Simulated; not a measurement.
# Simulated STM of Hf(0001)-(√3×√3)R30°-La surface alloy, part 2 of 3

Wanted: filled- and empty-state images of Hf(0001)-(√3×√3)R30°-La surface alloy.

Plane-wave DFT, PBEsol, built-in PAW (the session's first sound run).

So far, work function, upper face (eV): step 2 (relaxation) 3.24.

**3. Images and spectra**

This step: plane-wave DFT, PBEsol, built-in PAW; Tersoff-Hamann images.

In the Tersoff-Hamann model the current follows the density of the states between the Fermi level and the bias, at the tip's place. That density is a faint tail, so the mesh is dense, empty bands are added and converged tightly, and narrow windows give the spectrum.

Input file input.yaml:

```yaml
crystal:
  lattice:
    - [5.5425625842, 0.0, 0.0]
    - [2.7712812921, 4.8, 0.0]
    - [0.0, 0.0, 25.4056]
  atoms:
    - { symbol: Hf, position: [1.7e-09, 0.3333333317, 0.3345719054] }
    - { symbol: Hf, position: [0.3333333317, 0.6666666667, 0.3345719054] }
    - { symbol: Hf, position: [0.6666666667, 1.7e-09, 0.3345719054] }
    - { symbol: Hf, position: [0.0, 0.0, 0.4342034827] }
    - { symbol: Hf, position: [0.3333333333, 0.3333333333, 0.4342034827] }
    - { symbol: Hf, position: [0.6666666667, 0.6666666667, 0.4342034827] }
    - { symbol: Hf, position: [-0.0097302931, 0.3430636264, 0.5339355195] }
    - { symbol: Hf, position: [0.3430636264, 0.6666666667, 0.5339355195] }
    - { symbol: Hf, position: [0.6666666667, -0.0097302931, 0.5339355195] }
    - { symbol: Hf, position: [0.0, 0.0, 0.6239646673] }
    - { symbol: Hf, position: [0.3333333333, 0.3333333333, 0.6239646673] }
    - { symbol: La, position: [0.6666666667, 0.6666666667, 0.6579075142] }
kpoints:
  mp_grid: { grid: [12, 12, 1] }
hamiltonian:
  xc: pbesol
scf:
  occupations: { method: fermi_dirac, width: 0.05 }
  convergence: { dr2_threshold: 1.0e-09 }
  n_extra_bands: 25
efield:
  axis: 3
  dipole_correction: true
  ramp_position: 0.97
  ramp_width: 0.06
output:
  band_densities:
    - { e_range: [-0.2, 0] }
    - { e_range: [-0.7, 0] }
    - { e_range: [-1.5, 0] }
    - { e_range: [0, 0.2] }
    - { e_range: [0, 0.7] }
    - { e_range: [0, 1.5] }
    - { e_range: [-2.0, -1.8] }
    - { e_range: [-1.8, -1.6] }
    - { e_range: [-1.6, -1.4] }
    - { e_range: [-1.4, -1.2] }
    - { e_range: [-1.2, -1.0] }
    - { e_range: [-1.0, -0.8] }
    - { e_range: [-0.8, -0.6] }
    - { e_range: [-0.6, -0.4] }
    - { e_range: [-0.4, -0.2] }
    - { e_range: [0.2, 0.4] }
    - { e_range: [0.4, 0.6] }
    - { e_range: [0.6, 0.8] }
    - { e_range: [0.8, 1.0] }
    - { e_range: [1.0, 1.2] }
    - { e_range: [1.2, 1.4] }
    - { e_range: [1.4, 1.6] }
    - { e_range: [1.6, 1.8] }
    - { e_range: [1.8, 2.0] }
  band_residual_tolerance: 0.0001
  dos: { projected: true, e_range: [-5, 4] }
  write_potential: true
  write_density: true
  volumetric_format: npy
```

On the command line:

```bash
dft run input.yaml --threads 4 --pin off --max-ram 6144MiB --backend cpu --events-out ev --progress --plain --runs-dir out
```

Numbers of over 12 decimals in the logs are rounded to 6 here.

Output:

```text
La: projections on atomic orbitals take those of the free atom [Kr 4d10] 4f0 5s2 5p6 5d1 6s2, of charge +0.00 (hamiltonian.pseudopotentials.projection_atoms); the dataset's partial waves leave at most 1.9e-5 of an orbital's norm unspanned inside its sphere
[...]
Crystal: 12 atoms, lattice volume = 675.898 Å³
Basis set: ecut = 420 eV, 13237 PW (Γ)
Bands: 174, of which v1, the nominal top of the filled ones, is band 149 counted from 1 (148 counted from 0)
Symmetry: 6 space group operations
[...]
k-points: 19 of 144 (time reversal used)
[...]
SCF iter   1: F=—  HF=-177734.197516 eV  |F-HF|=—  |Δ(HF+E_count)|=         —  Δρ=8.46e-3  dr2=2.09e1  ethr=1.77e-3  p=0.042 e·Å  D=1.12e-2 V/Å  ΔV_dip=-0.28 eV  dr2_dipole=8.21e0  V_vac-E_F(+/−)=4.16/4.44 eV  ⟨swp⟩=6.4  Hψ=12057  notcnv=0  defer=24
[...]
SCF iter  13: F=-177733.733340 eV  HF=-177733.733340 eV  |F-HF|=5.24e-10  |Δ(HF+E_count)|=   1.11e-9  Δρ=1.28e-7  dr2=4.29e-10  ethr=1.00e-12  p=0.185 e·Å  D=4.95e-2 V/Å  ΔV_dip=-1.26 eV  dr2_dipole=9.92e-13  V_vac-E_F(+/−)=3.25/4.51 eV  ⟨swp⟩=17.5  Hψ=12909  notcnv=0
SCF 1 converged in 13 iterations: F = -177733.733340 eV  dr2 = 4.29e-10
[...]
NSCF: frozen V_eff on 19 k-points
efield: sawtooth ramp at fractional position 0.9700 (kept from the solve that this one continues, or follows in the run), width 0.0600; the density the first Hamiltonian is built on has a dipole p = 0.185 e·Å; the dipole correction subtracts the counter field D = 4.95e-2 V/Å, which shifts the + side's vacuum level by -1.26 eV against the − side's; the planar-averaged density in the ramp window peaks in size at 3.8e-7 e/Å³
[...]
SCF converged after 13 iterations
Free energy (F): -177733.733340 eV
[...]
Internal energy: -177733.606853 eV  (E = F + TS)
E sigma→0 (E₀):  -177733.670097 eV
Entropy (-TS):   -0.126487 eV (-10.541 meV/atom)
Fermi energy:    5.597988 eV
Dipole field:    D = 0.049514 V/Å  (p = 0.184946 e·Å, saw-weighted, corrected)
Work function:   Φ+ = 3.2487 eV   Φ− = 4.5066 eV
[...]
--- Band table (eV; the first three rows and the last of 19) ---
  k-point 0: bands = [... 145 lower, 5.5441, 5.5758, 5.6110, 5.6643, 5.7248, 5.7248, 5.7804, 5.7804, ... 21 higher]
  k-point 1: bands = [... 145 lower, 5.4686, 5.5505, 5.5615, 5.6046, 5.7125, 5.7858, 5.8267, 5.8523, ... 21 higher]
  k-point 2: bands = [... 145 lower, 5.3526, 5.4690, 5.5026, 5.6758, 5.6921, 5.7969, 5.8862, 5.9584, ... 21 higher]
  k-point 18: bands = [... 145 lower, 4.9147, 5.4739, 5.5918, 5.5918, 5.6440, 6.0872, 6.0872, 6.2280, ... 21 higher]
--- Band densities, each state counted as filled ---
  window                                       electrons  max residual (eV)  cut levels
  e_range: [-0.2, 0]                            2.986111             3.2e-6           0
  e_range: [-0.7, 0]                            9.958333             3.2e-6           0
  e_range: [-1.5, 0]                           23.458333             3.2e-6           0
  e_range: [0, 0.2]                             3.194444             1.7e-5           0
  e_range: [0, 0.7]                            12.888889             2.9e-5           0
  e_range: [0, 1.5]                            28.180556             6.1e-6           0
  e_range: [-2, -1.8]                           2.138889             9.8e-7           0
  e_range: [-1.8, -1.6]                         1.722222             1.5e-6           0
  e_range: [-1.6, -1.4]                         2.277778             8.8e-7           0
  e_range: [-1.4, -1.2]                         2.694444             6.8e-7           0
  e_range: [-1.2, -1]                           3.208333             1.8e-6           0
  e_range: [-1, -0.8]                           4.347222             6.3e-7           0
  e_range: [-0.8, -0.6]                         3.000000             7.2e-7           0
  e_range: [-0.6, -0.4]                         2.777778             7.3e-7           0
  e_range: [-0.4, -0.2]                         2.916667             1.1e-6           0
  e_range: [0.2, 0.4]                           3.125000             1.7e-5           0
  e_range: [0.4, 0.6]                           4.263889             2.9e-5           0
  e_range: [0.6, 0.8]                           3.930556             1.8e-5           0
  e_range: [0.8, 1]                             3.625000             1.8e-5           0
  e_range: [1, 1.2]                             4.194444             5.8e-6           0
  e_range: [1.2, 1.4]                           3.986111             4.1e-6           0
  e_range: [1.4, 1.6]                           3.319444             4.6e-6           0
  e_range: [1.6, 1.8]                           5.805556             3.6e-6           0
  e_range: [1.8, 2]                             5.472222             6.0e-6           0
```

Wall time 3.3 min (4 threads of Arm Neoverse V2, shared host); peak memory 4 GiB; 13 min of CPU time.

Numbers from this step:

```yaml
energy_at_zero_smearing: -177733.6701 eV
work_function_upper_face: 3.249 eV
work_function_lower_face: 4.507 eV
dipole_along_the_normal: 0.1849 e·Å
decay_constant_at_minus_0p2_v: 0.9114 Å⁻¹
decay_constant_at_minus_0p7_v: 0.9619 Å⁻¹
decay_constant_at_minus_1p5_v: 1.005 Å⁻¹
decay_constant_at_plus_0p2_v: 0.8565 Å⁻¹
decay_constant_at_plus_0p7_v: 0.8548 Å⁻¹
decay_constant_at_plus_1p5_v: 0.7602 Å⁻¹
step_between_the_vacuum_levels: -1.258 eV
```

Tip height over the top atom over a1 and a2. Constant current at the density 5.947e-06 e/Å^3, sample bias +0.2 V.

Ten even steps from '_' (4.971 Å) to '@' (5.009 Å):
```
@@@@@@@@@@%%####****++++****##%%%%@@@@@@
@@@@@@@@@@%%##**++++======++****##%%@@@@
@@@@@@@@@@%%##**++==--------==++**##%%@@
@@@@@@@@@@%%##**++--::::..::::--++**##%%
%%@@@@@@@@%%%%**++--::..____..::--++**##
%%@@@@@@@@@@%%##**==::..______..::==++##
##%%@@@@@@@@%%##**++--::________::--++**
##%%@@@@@@@@@@%%##**==--..______..--==**
##%%%%@@@@@@@@%%%%##++==--::....::--==++
**##%%@@@@@@@@@@%%##**++==--::::::--==++
####%%@@@@@@@@@@@@%%####**++==----==++**
##%%%%@@@@@@@@@@@@@@%%%%##**++++++++****
##%%%%@@@@@@@@@@@@@@@@%%%%####********##
%%%%@@@@@@@@@@@@@@@@@@@@@@%%%%########%%
%%@@@@@@@@@@@@@@@@@@@@@@@@@@@@%%%%%%%%%%
@@@@@@@@@@@@@@@@@@@@@@@@@@@@@@@@@@@@@@@@
@@@@@@@@@@@@@@@@@@@@@@@@@@@@@@@@@@@@@@@@
@@@@@@@@@@@@@@%%%%%%%%%%@@@@@@@@@@@@@@@@
@@@@@@@@@@@@%%%%%%####%%%%%%@@@@@@@@@@@@
@@@@@@@@@@%%%%######**######%%%%@@@@@@@@
```
Columns: a1 from 0 to 0.95; rows upwards: a2 from 0 to 0.95.

Tip height over the top atom over a1 and a2. Constant current at the density 2.245e-05 e/Å^3, sample bias +0.7 V.

Ten even steps from '0' (4.941 Å) to '9' (5.021 Å):
```
99998876655556778999
99998876544444567889
99999876433223456788
99999876432111234678
89999876532100123467
78999987542100012356
78999987643100001346
67899998754210001245
67899998765421111245
67899999876543222345
67899999987654333445
77899999998766544556
78899999999877666667
88999999999988777777
89999999999999888888
99999999999999999889
99999999999999999999
99999988888899999999
99999887777788999999
99999877666677889999
```
Columns: a1 from 0 to 0.95; rows upwards: a2 from 0 to 0.95.

Tip height over the top atom over a1 and a2. Constant current at the density 9.826e-06 e/Å^3, sample bias -0.7 V.

Ten even steps from '0' (4.925 Å) to '9' (5.023 Å):
```
99999877655556778999
99999876554445567899
99999876543223456789
99999876532111235678
89999876532100123567
89999987542100012457
78999987653100001356
78999998754210001245
68899998865421111245
67899999876543222345
67899999987655433455
78899999998876555556
78899999999887766667
88999999999998877777
89999999999999988888
99999999999999999999
99999999999999999999
99999998888899999999
99999988877888999999
99999887766677889999
```
Columns: a1 from 0 to 0.95; rows upwards: a2 from 0 to 0.95.

Tip height over the top atom over a1 and a2. Constant current at the density 1.413e-05 e/Å^3, sample bias -1.5 V.

Ten even steps from '0' (4.87 Å) to '9' (5.04 Å):
```
99999877655556778999
99998876544444567889
99999876543223456789
99999876532111235678
89999876532100123567
88999887542100012457
78999987643100001346
78899988754210001245
67899998765421111245
67899999876543222345
67899999987654433445
77899999998776555556
78899999999887766667
88899999999988877777
88999999999999888888
99999999999999999989
99999999999999999999
99999988888889999999
99999888777788899999
99999887766677889999
```
Columns: a1 from 0 to 0.95; rows upwards: a2 from 0 to 0.95.

Density over a1 and a2. Constant height 5 Å over the top atom, sample bias -0.2 V.

Ten even steps from '0' (3.78 × 1e-6 e/Å³) to '9' (4.35 × 1e-6 e/Å³):
```
99999876655556678999
99998876544344567889
99999876433223346789
99999876432111234678
89999876432100123467
89999986532100012356
78999987643100001346
68999998754210001245
67899998765321111235
67899999876543222345
67899999987654333345
77899999998766544456
78899999999887666666
88999999999998877777
89999999999999988888
99999999999999999989
99999999999999999999
99999998888899999999
99999988777788999999
99999887666677889999
```
Columns: a1 from 0 to 0.95; rows upwards: a2 from 0 to 0.95.

Table of local density of states 4 A over the top atom by energy, zero at the Fermi level; values in e/(Å³ eV):

```
energy (eV)  mean over the cell  over La (atom 12)  over Hf (atom 10)
      -1.90              1.3e-5             2.5e-5             8.5e-6
      -1.70              1.0e-5             1.9e-5             6.2e-6
      -1.50              7.6e-6             7.7e-6             6.6e-6
      -1.30              1.1e-5             6.4e-6             1.2e-5
      -1.10              3.6e-5             8.8e-6             4.7e-5
      -0.90              7.2e-5             3.3e-5             8.8e-5
      -0.70              8.9e-5             4.5e-5             1.1e-4
      -0.50              6.2e-5             4.5e-5             6.5e-5
      -0.30              1.3e-4             1.0e-4             1.3e-4
      -0.10              1.3e-4             1.2e-4             1.4e-4
       0.10              1.7e-4             1.6e-4             1.7e-4
       0.30              1.1e-4             7.8e-5             1.2e-4
       0.50              2.3e-4             1.8e-4             2.5e-4
       0.70              2.0e-4             2.3e-4             1.9e-4
       0.90              3.1e-4             3.2e-4             3.1e-4
       1.10              7.7e-4             8.2e-4             7.6e-4
       1.30              6.6e-4             7.4e-4             6.4e-4
       1.50              6.6e-4             7.5e-4             6.4e-4
       1.70              7.5e-4             7.9e-4             7.6e-4
```

States from 0 to 0.7 eV. Table of planar mean of the window's density by height over the top atom:

```csv
height over the top atom (Å),planar mean of the window's density (e/Å³)
1.50,0.00752
1.75,0.00515
2.00,0.00350
2.25,0.00236
2.50,0.00157
2.75,0.00104
3.00,6.9e-4
3.25,4.5e-4
3.50,3.0e-4
3.75,2.0e-4
4.00,1.3e-4
4.25,8.3e-5
4.50,5.4e-5
4.75,3.5e-5
5.00,2.2e-5
5.25,1.4e-5
5.50,9.2e-6
5.75,5.9e-6
6.00,3.8e-6
6.25,2.4e-6
6.50,1.5e-6
6.75,9.7e-7
7.00,6.1e-7
```

Projected DOS per atom over height of the atomic layer and energy from the Fermi level. Layers: Hf3 Hf3 Hf3 Hf2 La from below.

Ten even steps from '_' (0.1 states/eV) to '@' (12.2 states/eV), each cell a mean:
```
__......@@
____....--
........::
..______..
..____....
..______..
..______..
______....
....__....
..__......
__________
__________
__________
__________
__________
__________
__________
__________
__________
__________
__________
__________
```
Columns: height of the atomic layer (Å) from 8.5 to 16.7 (not evenly spaced); rows upwards: energy from the Fermi level (eV) from -4.97 to 1.82.

Band density in the ca plane at fractional y = 0.667, with atoms of Hf and La within 0.2 Å of it.

Ten steps, logarithmic in the rise over the least value, from '0' (0.00 × 1e-2 Å⁻³) to '9' (3.66 × 1e-2 Å⁻³), each cell a mean:
```
77665556665555555554556666543211000000000000
87766666666666665555556665543210000000000000
88877677766777666665556766543210000000000000
88887778777777766666667877643210000000000000
88887788887777766666668988653210000000000000
88887788887777766666667887643210000000000000
89887677777777766666567776543210000000000000
89986666677778877666566766543210000000000000
89986655667777778766666666543210000000000000
99997665666777788766666766543211000000000000
99997666666777788766677776543211000000000000
99877666666666788766677776543211000000000000
98766666665555676666667776543211000000000000
87665556655555566555566776543211000000000000
77655555655555555554456666543211000000000000
```
Columns run along c (16.0 Å, from fractional 0.33 to 0.96 of the cell), rows up along a (5.5 Å). Atoms in or near the plane, at fractional coordinates: Hf at (0.33, 0.33), Hf at (0.43, 0.67), Hf at (0.53, 0.34), La at (0.66, 0.67).

Band density in the ca plane at fractional y = 0.667, with atoms of Hf and La within 0.2 Å of it.

Ten steps, logarithmic in the rise over the least value, from '0' (0.00 × 1e-2 Å⁻³) to '9' (9.55 × 1e-2 Å⁻³), each cell a mean:
```
87666666666666666666667887653211000000000000
87766666666666777666667877543211000000000000
88877677877778888766667876543210000000000000
88887788887788998876678888643210000000000000
88887888888889999876678999753110000000000000
88887888888889999876678998753110000000000000
89887778877778998766668887643210000000000000
89987677777777898766667876543210000000000000
99987777777778888766677776543211000000000000
99998777777788889877777777653211000000000000
99998777777777998887778877654211000000000000
99887777777777998777788887654321000000000000
98777777766667887677788887654321000000000000
87766666666666666666778887654321000000000000
87666666666666666666678887654311000000000000
```
Columns run along c (16.0 Å, from fractional 0.33 to 0.96 of the cell), rows up along a (5.5 Å). Atoms in or near the plane, at fractional coordinates: Hf at (0.33, 0.33), Hf at (0.43, 0.67), Hf at (0.53, 0.34), La at (0.66, 0.67).

Band density in the ca plane at fractional y = 0.667, with atoms of Hf and La within 0.2 Å of it.

Ten steps, logarithmic in the rise over the least value, from '0' (0.00 Å⁻³) to '9' (0.19 Å⁻³), each cell a mean:
```
77667766667776666666667777653211000000000000
77777777777777777766667787643210000000000000
78877778987778888776667887643210000000000000
88888889998888998877678888753110000000000000
88888899999889998877678999853110000000000000
88888899999889998877778889753110000000000000
88888888888888998877778877643110000000000000
89988888888778898777778776543210000000000000
99998888888888898888888776543210000000000000
99899888888899999988888776653211000000000000
99999888888888999988888877654211000000000000
99888888877778998888888877654211000000000000
88777777777777887778888877654211000000000000
87677776666777777777778887654211000000000000
77666766666776666666677887654211000000000000
```
Columns run along c (16.0 Å, from fractional 0.33 to 0.96 of the cell), rows up along a (5.5 Å). Atoms in or near the plane, at fractional coordinates: Hf at (0.33, 0.33), Hf at (0.43, 0.67), Hf at (0.53, 0.34), La at (0.66, 0.67).

By hand: a state at energy E under a flat barrier decays with κ = 0.512 √(barrier in eV) Å⁻¹. For the window at +0.2 V the mean barrier is 3.25 − (+0.10) = 3.15 eV, so κ = 0.91 Å⁻¹ for states at the zone centre; the fit gives 0.86 Å⁻¹. It is smaller, as where the barrier has not reached its full height so near the surface.

Over the biases and setpoints the corrugation runs from 0.0096 to 0.43 Å.

(Continued in part 3 of 3.)

[Logs are printed without paths, hosts, clocks, repeated set-up lines and the standing remarks that a program may print on its own settings, such as how far it seeks lower states.]

[Hosts, paths, dates, database ids (printed as entryN), source tags and the programs' standing remarks are cut or masked in the printed files.]
